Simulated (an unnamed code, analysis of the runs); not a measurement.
# Scatterers in a linear Au chain, part 3 of 5

Aim: how strongly do single defects scatter electrons in this chain?

unnamed code; DFT PBE, plane waves, PAW; relaxation of a chain's period (the session's first sound run).

So far. Step 3 (The perfect wire): At the computed energy nearest the Fermi level there are 1 channel a spin, and the thermal average gives 1.41 G₀. Step 4 (Relaxing the junction, 14 atoms, spin none, defect Cl …): The largest force component on a free atom ends at 0.029 eV/Å, under the limit of 0.03. Cl ends nearest to Au at 2.33 Å and Au at 2.33 Å. 5 atoms of the wire itself, hydrogen apart, moved by over 0.45 Å, up to 1.88 Å.

### 5. Transmission, 14 atoms, spin none, defect Cl placed at the side, bridge site

This step: DFT PBE, plane waves, PAW; transmission of a junction in a chain (unnamed code).

The cell is now read as a scatterer between two semi-infinite leads, named by two sites one period apart. The scattering states in its self-consistent potential are matched to the leads' states at each energy. One point across is taken, as for a wire in vacuum.

The input, input.yaml:

```yaml
crystal:
  lattice:
    - [7.5, 0.0, 0.0]
    - [0.0, 7.5, 0.0]
    - [0.0, 0.0, 33.5576967037]
  atoms:
    - { symbol: Au, position: [0.5, 0.5, 0.0] }
    - { symbol: Au, position: [0.5, 0.5, 0.076923077] }
    - { symbol: Au, position: [0.5, 0.5, 0.153846154] }
    - { symbol: Au, position: [0.5, 0.5, 0.230769231] }
    - { symbol: Au, position: [0.5, 0.3564633786, 0.3002762944] }
    - { symbol: Au, position: [0.5, 0.5675551227, 0.3604136946] }
    - { symbol: Au, position: [0.5, 0.5609020533, 0.436327701] }
    - { symbol: Au, position: [0.5, 0.6492065814, 0.5627310535] }
    - { symbol: Au, position: [0.5, 0.7328426924, 0.636282526] }
    - { symbol: Au, position: [0.5, 0.5, 0.692307692] }
    - { symbol: Au, position: [0.5, 0.5, 0.769230769] }
    - { symbol: Au, position: [0.5, 0.5, 0.846153846] }
    - { symbol: Au, position: [0.5, 0.5, 0.923076923] }
    - { symbol: Cl, position: [0.5, 0.7242144671, 0.4954613842] }
kpoints:
  mp_grid: { grid: [1, 1, 4] }
scf:
  occupations: { method: fermi_dirac, width: 0.05 }
hamiltonian:
  xc: pbe
output:
  transmission:
    e_range: [-2, 2]
    de: 0.035
    kmesh: [1, 1]
    reduced_basis: true
    leads: [[12, 0]]
  dos: { projected: true, e_range: [-4, 3] }
  write_potential: true
  write_density: true
  volumetric_format: npy
  elf: true
```

Run with:

```console
$ dft run input.yaml --threads 4 --pin off --max-ram 8192MiB --backend cpu --events-out ev --progress --plain --runs-dir out
```

Numbers of over 12 decimals in the logs are rounded to 6 here.

The program printed:

```text
[...]
Crystal: 14 atoms, lattice volume = 1887.620 Å³
Basis set: ecut = 420 eV, 36929 PW (Γ)
Bands: 153, of which v1, the nominal top of the filled ones, is band 127 counted from 1 (126 counted from 0)
Symmetry: 2 space group operations
[...]
k-points: 3 of 4 (time reversal used)
[...]
SCF iter   1: F=—  HF=-172004.108163 eV  |F-HF|=—  |Δ(HF+E_count)|=         —  Δρ=5.28e-3  dr2=2.01e0  ethr=1.77e-3  ⟨swp⟩=7.3  Hψ=1972  notcnv=0  defer=23
[...]
SCF iter  14: F=-172003.990212 eV  HF=-172003.990212 eV  |F-HF|=3.51e-8  |Δ(HF+E_count)|=   1.53e-8  Δρ=9.84e-7  dr2=4.24e-8  ethr=3.94e-11  ⟨swp⟩=12.7  Hψ=1716  notcnv=0
SCF 1 converged in 14 iterations: F = -172003.990212 eV  dr2 = 4.24e-8
[...]
transmission: 43 of 258 steps passed
transmission: 86 of 258 steps passed
[...]
transmission: 258 of 258 steps passed
WARN: The output density's exchange-correlation potential varies sharply where the density is thin. Do not read a vacuum level from v_tot or v_xc, or from such a field of the output density. On a cell that repeats whose density bears no net charge and no dipole along the vacuum's axis use v_es (v_loc + v_h of the components); under efield.dipole_correction with no amplitude use v_es + v_field, which holds any externa [...]
SCF converged after 14 iterations
Free energy (F): -172003.990212 eV
[...]
Internal energy: -172003.876770 eV  (E = F + TS)
E sigma→0 (E₀):  -172003.933491 eV
Entropy (-TS):   -0.113442 eV (-8.103 meV/atom)
Fermi energy:    -3.115867 eV
[...]
--- Band table (eV) ---
  k-point 0: bands = [... 123 lower, -3.3482, -3.3022, -3.2267, -3.2128, -3.1504, -2.3569, -1.8102, -0.6021, ... 22 higher]
  k-point 1: bands = [... 123 lower, -3.4318, -3.3145, -3.2265, -3.2261, -3.0153, -2.4846, -1.6918, -0.7507, ... 22 higher]
  k-point 2: bands = [... 123 lower, -3.5182, -3.3160, -3.2278, -3.2262, -2.8756, -2.6361, -1.5795, -0.8699, ... 22 higher]
--- Transmission ---
  basis      : 497 plane waves across, 43 finite elements along
  points     : 1, standing for a mesh of 1 x 1
  unconverged: the k-mesh may be too coarse, since an axis without vacuum has one point: set a kmesh with more there, and mesh_tolerance
[...]
crystal 0  : Au1, at the sites [12, 0], period 2.5814 Å, over 20.65 Å; its Hamiltonian steps by up to 45.8 meV: too much for a lead, lay more layers or, if its atoms are ordered, name the step of that order
[...]
filled         : 20.9 meV under the level at which it is neutral
    channels       : 3.000000e0 a spin
[...]
junction   : crystal 0 to crystal 0, -0.59 to 30.38 Å
    transmission   : 7.361521e-1 a spin
    error estimate : 2.490122e-4 a spin from the reduction of the transverse basis, at the most 2.740710e-3 at -0.985000 eV
    conductance    : 1.0122e14 S/m² at 300 K (1.0211e14 on every other energy)
    error estimate : 0.9 % from the energy spacing and 0.0 % from band edges of the leads and from resonances (wavevectors taken as independent; lower de), 0.0 % from the reduction of the transverse basis, 5.1 % from the steps of its leads' Hamiltonians or their offsets (lay more layers), 0.4 % from the distance to neutral
    resistance     : 6.7644e-3 Ω µm² beyond half of each lead's own
```

Elapsed: 69 s, on 4 threads of Arm Neoverse V2, shared host; peak memory 3.2 GiB.

Numbers from this step:

```
energy at zero smearing                                      : -172003.9335 eV
transmission at the energy nearest the Fermi level, one spin : 0.7362
channels at the energy nearest the Fermi level, one spin     : 3
step of the lead's Hamiltonian                               : 45.8 meV
conductance of the junction                                  : 0.7348 G₀
```

Table of transmission, one spin by energy, zero at the Fermi level:

```
energy (eV)  transmission, one spin
      -2.00                    1.13
      -1.90                   0.931
      -1.79                   0.694
      -1.72                   0.971
      -1.69                   0.954
      -1.58                   0.928
      -1.51                    1.35
      -1.48                   0.628
      -1.37                   0.694
      -1.23                    1.88
      -1.12                    1.45
      -1.05                    1.90
      -1.02                    1.77
      -0.92                    1.31
      -0.81                   0.568
      -0.70                   0.641
      -0.64                   0.985
      -0.60                   0.608
      -0.49                   0.571
      -0.39                   0.588
      -0.28                   0.651
      -0.18                   0.739
      -0.07                   0.712
      -0.01                   0.736
       0.07                   0.737
       0.17                   0.689
       0.28                   0.634
       0.38                   0.573
       0.48                   0.506
       0.59                   0.435
       0.69                   0.367
       0.80                   0.306
       0.91                   0.256
       1.01                   0.216
       1.11                   0.184
       1.22                   0.161
       1.36                   0.140
       1.47                   0.129
       1.57                   0.123
       1.68                   0.121
       1.78                   0.123
       1.89                   0.130
       1.99                   0.143
```

Table of open channels of the lead, one spin by energy, zero at the Fermi level:

```
energy (eV)  open channels of the lead, one spin
     -2.000                                    3
     -1.790                                    3
     -1.615                                    3
     -1.405                                    3
     -1.195                                    5
     -0.985                                    6
     -0.810                                    4
     -0.600                                    4
     -0.390                                    4
     -0.215                                    4
     -0.005                                    3
      0.205                                    1
      0.415                                    1
      0.590                                    1
      0.800                                    1
      1.010                                    1
      1.185                                    1
      1.395                                    1
      1.605                                    1
      1.815                                    1
```

Projected DOS an atom over height of the atomic layer and energy from the Fermi level. Layers: Au Au Au Au Au Au Au Cl Au Au Au Au Au Au (hydrogen named only where alone); broadened by a Gaussian of 0.15 eV, since few k-points sample the long cell.

Ten even steps from '_' (0.02 states/eV) to '@' (8.19 states/eV), each cell a mean:
```
____________________________
____________________________
____________________________
____________________________
____________________________
......__________________....
--==--..____________..------
::--==::..__________::++----
----====::::::..::..::++----
%%##%%**==++==..----==@@**@@
%%@@%%##==**==__++++++%%@@@@
####++%%==**==__++****==%%**
::::::++++##%%__@@++##::--::
....::..++==##__##====......
....::..==::--__::--::......
::::::..--..::__..--::::::..
--::::::--::::..::--::::----
::....::----......--::....::
________....______....______
________......::....________
________......::......______
________..________..________
```
Columns: height of the atomic layer (Å) from 0 to 31.0 (not evenly spaced); rows upwards: energy from the Fermi level (eV) from -3.98 to 1.47.

ELF in the cb plane at fractional x = 0.500, with atoms of Au and Cl within 0.2 Å of it. It is the smooth field of the valence electrons, not physical close to the nuclei.

Values, 11 rows by 16 columns, each cell a mean:
```
0.01 0.00 0.00 0.01 0.02 0.01 0.01 0.03 0.37 0.38 0.05 0.10 0.07 0.18 0.20 0.05
0.05 0.01 0.00 0.06 0.12 0.05 0.07 0.09 0.72 0.77 0.19 0.27 0.18 0.35 0.34 0.07
0.17 0.07 0.02 0.17 0.27 0.13 0.24 0.22 0.71 0.67 0.37 0.46 0.29 0.59 0.48 0.14
0.33 0.15 0.05 0.22 0.48 0.26 0.38 0.39 0.65 0.71 0.41 0.66 0.33 0.52 0.43 0.29
0.53 0.21 0.19 0.27 0.67 0.40 0.48 0.61 0.39 0.59 0.31 0.55 0.26 0.33 0.29 0.50
0.64 0.28 0.39 0.31 0.51 0.38 0.36 0.52 0.18 0.13 0.19 0.35 0.17 0.15 0.23 0.64
0.44 0.33 0.62 0.36 0.31 0.26 0.21 0.33 0.14 0.02 0.09 0.18 0.07 0.04 0.21 0.46
0.27 0.27 0.60 0.33 0.15 0.11 0.10 0.16 0.07 0.00 0.03 0.05 0.01 0.02 0.15 0.25
0.12 0.14 0.36 0.21 0.05 0.03 0.03 0.04 0.01 0.00 0.00 0.01 0.00 0.01 0.05 0.10
0.03 0.07 0.17 0.11 0.02 0.00 0.00 0.00 0.00 0.00 0.00 0.00 0.00 0.01 0.00 0.01
0.01 0.02 0.05 0.02 0.00 0.00 0.00 0.00 0.05 0.05 0.01 0.02 0.02 0.07 0.06 0.01
```
Columns run along c (16.0 Å, from fractional 0.23 to 0.70 of the cell), rows up along b (7.5 Å). Atoms in or near the plane, at fractional coordinates: Au at (0.23, 0.50), Au at (0.30, 0.36), Au at (0.36, 0.57), Au at (0.44, 0.56), Au at (0.56, 0.65), Au at (0.64, 0.73), Au at (0.69, 0.50), Cl at (0.50, 0.72).

Valence density in the cb plane at fractional x = 0.500, with atoms of Au and Cl within 0.2 Å of it. It is the smooth field of the valence electrons, not physical close to the nuclei.

Ten steps, logarithmic in the rise over the least value, from '0' (0 e/Å³) to '9' (14 e/Å³), each cell a mean:
```
00000000000000000000000000000000000000000000
00000000000000000000000011000000000011110000
00000000000000000000001233210001001134432000
00000000000000000000012455421122211357864100
00000000000111000011113554542356532479985210
00000000001333211123323543543688753479985211
22100000013676422356643455544799963468874322
65320000125898633589863344323799853235543456
88631111136999743689974222112577642112223688
99742223235898633589863110001234321000114799
99743466533565422356642000000011100000013799
77534788753232211123321000000000000000012577
43324899852111000011100000000000000000001234
11124799752100000000000000000000000000000111
00012567531000000000000000000000000000000000
00001233210000000000000000000000000000000000
00000011100000000000000000000000000000000000
00000000000000000000000000000000000000000000
00000000000000000000000000000000000000000000
00000000000000000000000000000000000000000000
```
Columns run along c (16.0 Å, from fractional 0.23 to 0.70 of the cell), rows up along b (7.5 Å). Atoms in or near the plane, at fractional coordinates: Au at (0.23, 0.50), Au at (0.30, 0.36), Au at (0.36, 0.57), Au at (0.44, 0.56), Au at (0.56, 0.65), Au at (0.64, 0.73), Au at (0.69, 0.50), Cl at (0.50, 0.72).

Electrostatic potential energy in the cb plane at fractional x = 0.500, with atoms of Au and Cl within 0.2 Å of it. With pseudopotentials it is smooth inside the atoms' cores, unlike the true potential.

Ten even steps from '0' (-52 eV) to '9' (3 eV), each cell a mean:
```
99999999999999999999999999999999999999999999
99999999999999999999999999999999999999999999
99999999999999999999999988999999999986678999
99999999999999999999999743589988999741137999
99999999999999999999998300168754588610004899
99999999999877899988887200167300158610004899
88999999997423689753367411376100037731026888
45799999984000278400027766787200038876578754
00379999983000167300016899998521368999987300
00169988885000378400027999999877899999997100
00278643577534799742368999999999999999997200
12587200158888999988899999999999999999998621
77886000048999999999999999999999999999999877
99996100158999999999999999999999999999999999
99998522479999999999999999999999999999999999
99999877899999999999999999999999999999999999
99999999999999999999999999999999999999999999
99999999999999999999999999999999999999999999
99999999999999999999999999999999999999999999
99999999999999999999999999999999999999999999
```
Columns run along c (16.0 Å, from fractional 0.23 to 0.70 of the cell; values clipped at the 3rd and 97th percentile), rows up along b (7.5 Å). Atoms in or near the plane, at fractional coordinates: Au at (0.23, 0.50), Au at (0.30, 0.36), Au at (0.36, 0.57), Au at (0.44, 0.56), Au at (0.56, 0.65), Au at (0.64, 0.73), Au at (0.69, 0.50), Cl at (0.50, 0.72).

By hand: the program gives 1.0122 × 10^14 S/m² over the cell's cross-section of 56.25 Å² = 5.625 × 10^-19 m², so one cell conducts 5.694 × 10^-5 S. Divided by G0 = 2e²/h = 7.748 × 10^-5 S this is 0.735 G0, a resistance of 17.6 kΩ.

The conductance is 0.735 G₀, with 3 channels a spin open in the lead. The lead's Hamiltonian steps by 45.8 meV, which the program calls too much for a lead. The largest term of the program's error estimate is 5 %.

### 6. Landauer integrals, 14 atoms

This step: Landauer integrals over the computed T(E), interpolated linearly between its energies (analysis of the runs above).

Conductance and thermopower are moments of T(E) over the thermal window; sliding the window along E stands for a gate that leaves T(E) rigid.

This step gave:

```
conductance at 300 K, interpolated from T(E) : 0.7339 G₀
thermopower at 300 K                         : -1.282 μV/K
Lorenz number over L0                        : 0.9851
```

T(E) held rigid; rough near sharp steps of T(E). The conductance at 300 K by shift of the leads' level:

shift of the leads' level (eV), conductance at 300 K (G₀) and a bar:
```
    -1.65       0.91 ###############
    -1.55       1.02 #################
    -1.40       0.64 ##########
    -1.30       1.39 ########################
    -1.20       1.71 ##############################
    -1.10       1.67 #############################
    -0.95       1.43 #########################
    -0.85       0.94 ###############
    -0.75       0.64 ##########
    -0.65       0.78 ############
    -0.50       0.58 #########
    -0.40       0.59 #########
    -0.30       0.64 ##########
    -0.15       0.73 ###########
    -0.05       0.72 ###########
     0.05       0.73 ############
     0.15       0.70 ###########
     0.30       0.62 #########
     0.40       0.56 ########
     0.50       0.50 #######
     0.65       0.40 #####
     0.75       0.34 ####
     0.85       0.28 ###
     0.95       0.24 ##
     1.10       0.19 #
     1.20       0.17 #
     1.30       0.15 #
     1.40       0.14 
     1.55       0.12 
     1.65       0.12
```

T(E) held rigid; rough near sharp steps of T(E). Thermopower at 300 K against shift of the leads' level:

```
shift of the leads' level (eV)  thermopower at 300 K (μV/K)
                          -1.6                        -8.78
                          -1.4                        -35.3
                          -1.2                         2.67
                          -1.0                         14.5
                          -0.8                         29.4
                          -0.6                         21.0
                          -0.4                        -3.97
                          -0.2                        -4.71
                           0.0                        -1.28
                           0.2                         5.46
                           0.4                         8.16
                           0.6                         11.3
                           0.8                         12.6
                           1.0                         11.6
                           1.2                         8.99
                           1.4                         5.62
                           1.6                         1.72
```

The two levels move by half the bias each and T(E) is held rigid. Table of current from the zero-bias T(E) by bias:

```
bias (V)  current from the zero-bias T(E) (μA)
   0.000                                     0
   0.100                                  5.67
   0.200                                  11.3
   0.300                                  16.8
   0.400                                  22.3
   0.500                                  27.6
   0.600                                  32.6
   0.700                                  37.4
   0.800                                  41.9
   0.900                                  46.3
   1.000                                  50.5
   1.100                                  54.6
   1.200                                  58.9
   1.300                                  63.4
   1.400                                  67.8
   1.500                                  71.7
   1.600                                  75.5
   1.700                                  79.8
   1.800                                  85.1
   1.900                                  91.2
   2.000                                  98.0
```

By hand, Mott's formula: S = −(π²k²T/3e) d ln T/dE, and π²k²T/3e = 7.33 μV/K × eV at 300 K. The computed T is 0.712 at -0.075 eV and 0.737 at +0.065 eV, so d ln T/dE ≈ 0.247 per eV and S ≈ -1.81 μV/K, against -1.28 from the integrals.

The thermopower is -1.28 μV/K. The Lorenz ratio is 0.99, where the Wiedemann-Franz law gives 1. Moving the level by up to 0.1 eV either way gives -1.3 to 3.8 μV/K.

(Part 3 of 5 ends here.)

[Logs are printed without paths, hosts, clocks, repeated set-up lines and the standing remarks that a program may print on its own settings, such as how far it seeks lower states.]

[Hosts, paths, dates, database ids (printed as entryN), source tags and the programs' standing remarks are cut or masked in the printed files.]
